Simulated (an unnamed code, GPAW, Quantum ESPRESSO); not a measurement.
# Photoemission of O bridging a bond of graphene in every 14 sites, part 6 of 9

Wanted: the XPS lines and the band structure of O bridging a bond of graphene in every 14 sites.

unnamed code, Quantum ESPRESSO 7.5 and GPAW 26.7.0; DFT, PBE, plane-wave PAW, default files, scalar-relativistic (the session's first sound run).

So far, work function, upper face (eV): step 2 (the plain sheet, PBE) 4.25; step 3 (relaxation, PBE) 5.29; step 4 (bands, DOS and potential, PBE) 5.27; step 6 (Quantum ESPRESSO: planar potential) 5.28.

### Step 7. Projected DOS and spectra

Level of this step: DFT, PBE, plane waves, ultrasoft GBRV pseudopotentials, scalar-relativistic (Quantum ESPRESSO).

projwfc.x splits the states by atom and shell, which the spectra need, since each shell has its own cross section.

The input, projwfc.in:

```
&projwfc
  prefix = 'pes'
  outdir = './tmp'
  filpdos = 'pes'
  ngauss = 0
  degauss = 0.01102
  DeltaE = 0.05
  Emin = -32.17
  Emax = 9.83
/
```

On the command line:

```sh
OMP_NUM_THREADS=1 mpirun -n 8 projwfc.x -in projwfc.in > projwfc.out
```

Log:

```text
[banner, memory and clock lines left out]
Program PROJWFC v.7.5 starts

          URL

     ./tmp/pes.save/

     IMPORTANT: XC functional enforced from input :
     Exchange-correlation= PBE
                           (   1   4   3   4   0   0   0)
     Any further DFT definition will be discarded
     Please, verify this is what you really want

     negative rho (up, down):  5.096E-04 5.096E-04

     Adding external electric field

     Computed dipole along edir(3) :
        Dipole               -0.3292 Ry au,         -0.8368 Debye
        Dipole field         -0.0011 Ry au,

        Potential amp.        0.0603 Ry
        Total length         27.7922 bohr

     Adding external electric field

     Computed dipole along edir(3) :
        Dipole               -0.3292 Ry au,         -0.8368 Debye
        Dipole field         -0.0011 Ry au,

        Potential amp.        0.0603 Ry
        Total length         27.7922 bohr

     Gaussian broadening (read from input): ngauss,degauss=   0    0.011020

     Calling projwave ....
     one sub-group per band group will be used

     linear algebra parallelized on   4 procs

  Problem Sizes
  natomwfc =           60
  nx       =           30
  nbnd     =           45
  nkstot   =          148
  npwx     =         2071
  nkb      =          125

     Atomic states used for projection
     (read from pseudopotential files):

     state #   1: atom   1 (O  ), wfc  1 (l=0 m= 1)
     state #   2: atom   1 (O  ), wfc  2 (l=1 m= 1)
     state #   3: atom   1 (O  ), wfc  2 (l=1 m= 2)
     state #   4: atom   1 (O  ), wfc  2 (l=1 m= 3)
     state #   5: atom   2 (C  ), wfc  1 (l=0 m= 1)
     state #   6: atom   2 (C  ), wfc  2 (l=1 m= 1)
     state #   7: atom   2 (C  ), wfc  2 (l=1 m= 2)
     state #   8: atom   2 (C  ), wfc  2 (l=1 m= 3)
     state #   9: atom   3 (C  ), wfc  1 (l=0 m= 1)
     state #  10: atom   3 (C  ), wfc  2 (l=1 m= 1)
     state #  11: atom   3 (C  ), wfc  2 (l=1 m= 2)
     state #  12: atom   3 (C  ), wfc  2 (l=1 m= 3)
     state #  13: atom   4 (C  ), wfc  1 (l=0 m= 1)
     state #  14: atom   4 (C  ), wfc  2 (l=1 m= 1)
     state #  15: atom   4 (C  ), wfc  2 (l=1 m= 2)
     state #  16: atom   4 (C  ), wfc  2 (l=1 m= 3)
     state #  17: atom   5 (C  ), wfc  1 (l=0 m= 1)
     state #  18: atom   5 (C  ), wfc  2 (l=1 m= 1)
     state #  19: atom   5 (C  ), wfc  2 (l=1 m= 2)
     state #  20: atom   5 (C  ), wfc  2 (l=1 m= 3)
     state #  21: atom   6 (C1 ), wfc  1 (l=0 m= 1)
     state #  22: atom   6 (C1 ), wfc  2 (l=1 m= 1)
     state #  23: atom   6 (C1 ), wfc  2 (l=1 m= 2)
     state #  24: atom   6 (C1 ), wfc  2 (l=1 m= 3)
     state #  25: atom   7 (C1 ), wfc  1 (l=0 m= 1)
     state #  26: atom   7 (C1 ), wfc  2 (l=1 m= 1)
     state #  27: atom   7 (C1 ), wfc  2 (l=1 m= 2)
     state #  28: atom   7 (C1 ), wfc  2 (l=1 m= 3)
[...]
state #  33: atom   9 (C1 ), wfc  1 (l=0 m= 1)
     state #  34: atom   9 (C1 ), wfc  2 (l=1 m= 1)
     state #  35: atom   9 (C1 ), wfc  2 (l=1 m= 2)
     state #  36: atom   9 (C1 ), wfc  2 (l=1 m= 3)
[...]
state #  45: atom  12 (C1 ), wfc  1 (l=0 m= 1)
     state #  46: atom  12 (C1 ), wfc  2 (l=1 m= 1)
     state #  47: atom  12 (C1 ), wfc  2 (l=1 m= 2)
     state #  48: atom  12 (C1 ), wfc  2 (l=1 m= 3)
[...]
state #  53: atom  14 (C  ), wfc  1 (l=0 m= 1)
     state #  54: atom  14 (C  ), wfc  2 (l=1 m= 1)
     state #  55: atom  14 (C  ), wfc  2 (l=1 m= 2)
     state #  56: atom  14 (C  ), wfc  2 (l=1 m= 3)
     state #  57: atom  15 (C  ), wfc  1 (l=0 m= 1)
     state #  58: atom  15 (C  ), wfc  2 (l=1 m= 1)
     state #  59: atom  15 (C  ), wfc  2 (l=1 m= 2)
     state #  60: atom  15 (C  ), wfc  2 (l=1 m= 3)

 k =   0.0000000000  0.0000000000  0.0000000000
==== e(   1) =   -25.07539 eV ====
     psi = 0.437*[#   1]+0.117*[#  49]+0.117*[#  57]+0.065*[#   2]+0.038*[#  50]
          +0.038*[#  58]+0.031*[#  51]+0.031*[#  59]+0.010*[#  52]+0.010*[#  60]
          +0.009*[#  17]+0.009*[#  29]+0.009*[#  41]+0.009*[#  53]+0.007*[#  32]
          +0.007*[#  44]+0.007*[#  19]+0.007*[#  55]+0.002*[#   9]+0.002*[#  13]
          +0.002*[#  25]+0.002*[#  45]+0.002*[#   5]+0.002*[#  21]+0.002*[#  33]
          +0.002*[#  37]
    |psi|^2 = 0.991
==== e(   2) =   -21.08978 eV ====
     psi = 0.085*[#   5]+0.085*[#  21]+0.082*[#  33]+0.082*[#  37]+0.078*[#  13]
          +0.078*[#  25]+0.075*[#   9]+0.075*[#  45]+0.056*[#  29]+0.056*[#  41]
          +0.054*[#  17]+0.054*[#  53]+0.040*[#   1]+0.011*[#  50]+0.011*[#  58]
          +0.008*[#  51]+0.008*[#  59]+0.007*[#  49]+0.007*[#  57]+0.005*[#  32]
          +0.005*[#  44]+0.005*[#  19]+0.005*[#  55]+0.003*[#  52]+0.003*[#  60]
          +0.001*[#  16]+0.001*[#  28]
    |psi|^2 = 0.984
==== e(   3) =   -18.37120 eV ====
     psi = 0.128*[#  53]+0.127*[#  17]+0.066*[#  49]+0.066*[#  57]+0.050*[#  41]
          +0.050*[#  29]+0.043*[#  12]+0.043*[#  48]+0.042*[#  51]+0.043*[#  59]
          +0.039*[#  35]+0.039*[#  39]+0.023*[#  33]+0.023*[#  37]+0.021*[#  36]
          +0.021*[#  40]+0.019*[#   7]+0.019*[#  23]+0.014*[#   8]+0.014*[#  24]
          +0.012*[#   3]+0.011*[#  13]+0.011*[#  25]+0.008*[#  45]+0.007*[#   9]
          +0.007*[#  32]+0.007*[#  44]+0.004*[#  20]+0.004*[#  56]+0.004*[#  52]
          +0.004*[#  60]+0.003*[#  15]+0.003*[#  27]+0.003*[#   4]+0.001*[#  11]
          +0.001*[#  47]
    |psi|^2 = 0.983
==== e(   4) =   -18.36573 eV ====
     psi = 0.075*[#  29]+0.074*[#  41]+0.061*[#  17]+0.061*[#  53]+0.057*[#  27]
          +0.057*[#  15]+0.052*[#  23]+0.052*[#   7]+0.050*[#  45]+0.050*[#   9]
          +0.034*[#  21]+0.034*[#  33]+0.034*[#  37]+0.033*[#   5]+0.032*[#  25]
[...]
+0.002*[#  56]
    |psi|^2 = 0.983
==== e(   5) =   -18.26974 eV ====
     psi = 0.114*[#   5]+0.113*[#  21]+0.090*[#  41]+0.089*[#  29]+0.050*[#  16]
[...]
+0.006*[#  56]+0.006*[#  20]+0.003*[#   4]
    |psi|^2 = 0.983
==== e(   6) =   -18.17893 eV ====
     psi = 0.123*[#   9]+0.115*[#  45]+0.113*[#  37]+0.112*[#  33]+0.070*[#  20]
[...]
+0.001*[#  60]
    |psi|^2 = 0.983
==== e(   7) =   -18.16576 eV ====
     psi = 0.152*[#  13]+0.144*[#  25]+0.060*[#  11]+0.059*[#  47]+0.057*[#  43]
[...]
+0.001*[#   3]
    |psi|^2 = 0.983
==== e(   8) =   -16.46297 eV ====
     psi = 0.178*[#   1]+0.094*[#  49]+0.095*[#  57]+0.050*[#  50]+0.050*[#  58]
[...]
|psi|^2 = 0.984
==== e(   9) =   -12.61908 eV ====
     psi = 0.089*[#  49]+0.089*[#  57]+0.085*[#  19]+0.085*[#  55]+0.073*[#   3]
[...]
+0.001*[#  13]+0.001*[#  25]
[...]
+0.001*[#   9]+0.001*[#  45]
[...]
+0.002*[#  12]+0.002*[#  48]+0.002*[#  13]+0.002*[#  25]
[...]
+0.002*[#  59]
[...]
+0.001*[#  25]+0.001*[#  45]
[...]
+0.007*[#  54]+0.004*[#   3]+0.001*[#  30]+0.001*[#  42]
[...]
+0.007*[#  32]+0.007*[#  44]+0.004*[#  18]+0.004*[#  54]
[...]
+0.002*[#  60]+0.002*[#   7]+0.002*[#  23]
[...]
+0.006*[#  59]+0.001*[#  52]+0.001*[#  60]
[...]
+0.001*[#  39]
[...]
psi = 0.001*[#   6]+0.001*[#  22]
[...]
+0.002*[#  52]+0.002*[#  60]
[...]
+0.001*[#  46]
[...]
+0.011*[#  60]+0.002*[#  18]+0.002*[#  54]
[...]
+0.002*[#  38]+0.002*[#  46]
[...]
+0.006*[#   1]+0.004*[#  18]+0.004*[#  54]
[...]
+0.003*[#  22]+0.003*[#   6]+0.002*[#  59]+0.002*[#  51]
[...]
+0.001*[#  25]+0.001*[#  45]
[...]
+0.001*[#  35]+0.001*[#  39]
[...]
k =  -0.0314970394  0.0909241209  0.0000000000
[...]
+0.002*[#  21]
[...]
+0.001*[#  16]+0.001*[#  28]+0.001*[#  20]+0.001*[#  56]
[...]
+0.001*[#   1]+0.001*[#   4]+0.001*[#  11]+0.001*[#  47]
[...]
+0.003*[#  25]+0.001*[#   4]
[...]
+0.002*[#  35]+0.002*[#  39]+0.001*[#  12]+0.001*[#  48]
[...]
+0.001*[#  40]
[...]
+0.003*[#  44]+0.002*[#  35]+0.002*[#  39]+0.002*[#   1]
[...]
+0.003*[#  43]+0.003*[#  45]
[...]
+0.002*[#  54]+0.002*[#  50]+0.002*[#  58]
[...]
+0.005*[#  27]+0.003*[#   3]+0.003*[#  50]+0.003*[#  58]
[...]
+0.002*[#  24]+0.002*[#  30]+0.002*[#  42]
[...]
+0.001*[#  18]+0.001*[#  54]
[...]
+0.002*[#  50]+0.002*[#  58]+0.001*[#  16]+0.001*[#  28]
[...]
+0.001*[#  58]+0.001*[#  15]+0.001*[#  27]
[...]
+0.003*[#  25]+0.002*[#  49]+0.002*[#  57]
[...]
+0.001*[#  21]
[...]
+0.001*[#  41]+0.001*[#  57]+0.001*[#  17]+0.001*[#  53]
[...]
+0.001*[#  45]
[...]
+0.002*[#  13]+0.002*[#  25]
[...]
+0.001*[#  59]
[...]
+0.001*[#   7]+0.001*[#  23]
[...]
+0.001*[#  16]+0.001*[#  28]
[...]
+0.003*[#  38]
[...]
+0.001*[#  58]+0.001*[#  11]+0.001*[#  47]
[...]
psi = 0.002*[#  34]+0.002*[#  38]+0.001*[#  10]+0.001*[#  46]
[...]
+0.001*[#  19]+0.001*[#  55]
[...]
+0.001*[#  18]+0.001*[#  54]
[...]
+0.006*[#   1]+0.004*[#  18]+0.004*[#  54]
[...]
+0.001*[#  43]+0.001*[#   6]+0.001*[#  22]
[...]
k =  -0.0629940788  0.1818482419  0.0000000000
[...]
+0.003*[#  39]+0.002*[#  50]+0.002*[#  58]
[...]
+0.001*[#  13]+0.001*[#  21]+0.001*[#  25]
[...]
+0.001*[#  27]+0.001*[#  11]+0.001*[#  47]
[...]
+0.001*[#  55]
[...]
k =  -0.0944911183  0.2727723628  0.0000000000
[...]
+0.001*[#  31]+0.001*[#  43]+0.001*[#   7]+0.001*[#  23]
[...]
+0.003*[#  27]+0.002*[#  35]+0.002*[#  39]
[...]
+0.002*[#  19]+0.002*[#  25]+0.002*[#  55]+0.001*[#   4]
[...]
+0.002*[#  47]+0.002*[#  52]+0.002*[#  60]
[...]
+0.006*[#  43]+0.005*[#   4]+0.001*[#  30]+0.001*[#  42]
[...]
+0.002*[#  45]+0.001*[#  17]+0.001*[#  53]
[...]
+0.006*[#  36]+0.006*[#  40]+0.006*[#  16]+0.00
[... cut ...]
9*[#  26]+0.115*[#  18]+0.115*[#  54]+0.114*[#   6]
[...]
+0.002*[#  58]+0.001*[#  52]+0.001*[#  60]
[...]
+0.001*[#  32]+0.001*[#  44]
[...]
+0.003*[#  60]
[...]
+0.001*[#  32]+0.001*[#  44]
[...]
+0.001*[#  55]+0.002*[#  58]+0.001*[#  52]+0.001*[#  60]
[...]
+0.001*[#  24]+0.001*[#  35]+0.001*[#  39]
[...]
+0.002*[#  60]+0.002*[#   3]+0.001*[#  10]+0.001*[#  46]
[...]
+0.001*[#   5]+0.001*[#   8]
[...]
+0.001*[#  46]
[...]
+0.001*[#  26]+0.001*[#  18]
[...]
k =  -0.5039526307 -0.0727392967  0.0000000000
[...]
+0.001*[#  11]+0.001*[#  47]+0.001*[#  48]
[...]
+0.001*[#  27]
[...]
+0.002*[#   3]+0.002*[#   2]
[...]
+0.001*[#  50]+0.001*[#  58]
[...]
+0.001*[#  58]
[...]
+0.005*[#  40]+0.004*[#   8]+0.005*[#  24]+0.001*[#   4]
[...]
+0.006*[#  16]+0.006*[#  28]
    |psi|^2 = 0.989
==== e(  11) =   -13.46748 eV ====
     psi = 0.047*[#  35]+0.047*[#  39]+0.040*[#  31]+0.040*[#  43]+0.040*[#  15]
[...]
+0.003*[#  50]+0.003*[#  58]+0.001*[#  18]+0.001*[#  54]
    |psi|^2 = 0.990
==== e(  12) =   -12.88617 eV ====
     psi = 0.050*[#  12]+0.050*[#  48]+0.050*[#  52]+0.050*[#  60]+0.048*[#  20]
[...]
|psi|^2 = 0.990
==== e(  13) =   -12.06339 eV ====
     psi = 0.052*[#  20]+0.052*[#  56]+0.049*[#  36]+0.049*[#  40]+0.048*[#  12]
[...]
+0.002*[#  30]+0.002*[#  42]
    |psi|^2 = 0.986
==== e(  14) =   -10.51840 eV ====
     psi = 0.100*[#   2]+0.063*[#  32]+0.063*[#  44]+0.061*[#  52]+0.061*[#  60]
[...]
+0.002*[#  39]
    |psi|^2 = 0.992
==== e(  15) =    -9.97551 eV ====
     psi = 0.099*[#  36]+0.099*[#  40]+0.074*[#  20]+0.074*[#  56]+0.072*[#  12]
[...]
+0.002*[#   1]+0.001*[#   7]+0.001*[#  23]
    |psi|^2 = 0.994
==== e(  16) =    -9.46698 eV ====
     psi = 0.136*[#   3]+0.061*[#  60]+0.061*[#  52]+0.041*[#  18]+0.041*[#  54]
[...]
+0.002*[#   4]
    |psi|^2 = 0.985
==== e(  17) =    -9.04871 eV ====
     psi = 0.083*[#   2]+0.059*[#   4]+0.059*[#  19]+0.059*[#  55]+0.050*[#   3]
[...]
+0.001*[#  21]
    |psi|^2 = 0.989
==== e(  18) =    -8.98245 eV ====
     psi = 0.060*[#   8]+0.060*[#  24]+0.050*[#  36]+0.050*[#  40]+0.049*[#  15]
          +0.049*[#  27]+0.038*[#  31]+0.038*[#  43]+0.036*[#  20]+0.036*[#  56]
          +0.031*[#  19]+0.031*[#  12]+0.031*[#  48]+0.031*[#  55]+0.030*[#  16]
          +0.030*[#  28]+0.029*[#  51]+0.029*[#  59]+0.028*[#  35]+0.028*[#  39]
          +0.021*[#   2]+0.018*[#  32]+0.018*[#  44]+0.017*[#  52]+0.016*[#  60]
          +0.013*[#   7]+0.013*[#  23]+0.008*[#   5]+0.008*[#  21]+0.008*[#  33]
          +0.008*[#  37]+0.006*[#   4]+0.006*[#  13]+0.006*[#  25]+0.006*[#  29]
          +0.006*[#  41]+0.005*[#   1]+0.005*[#  18]+0.005*[#  54]+0.003*[#   9]
          +0.003*[#  45]+0.003*[#  30]+0.003*[#  42]+0.002*[#   3]+0.002*[#  11]
```

(Continued in part 7 of 9.)

[Logs are printed without paths, hosts, clocks, repeated set-up lines and the standing remarks that a program may print on its own settings, such as how far it seeks lower states.]

[Hosts, paths, dates, database ids (printed as entryN), source tags and the programs' standing remarks are cut or masked in the printed files.]

[Maps of the electrostatic potential energy from the unnamed code leave out the sawtooth potential of an applied field or a dipole correction, so their vacuum need not be flat; work functions include it.]
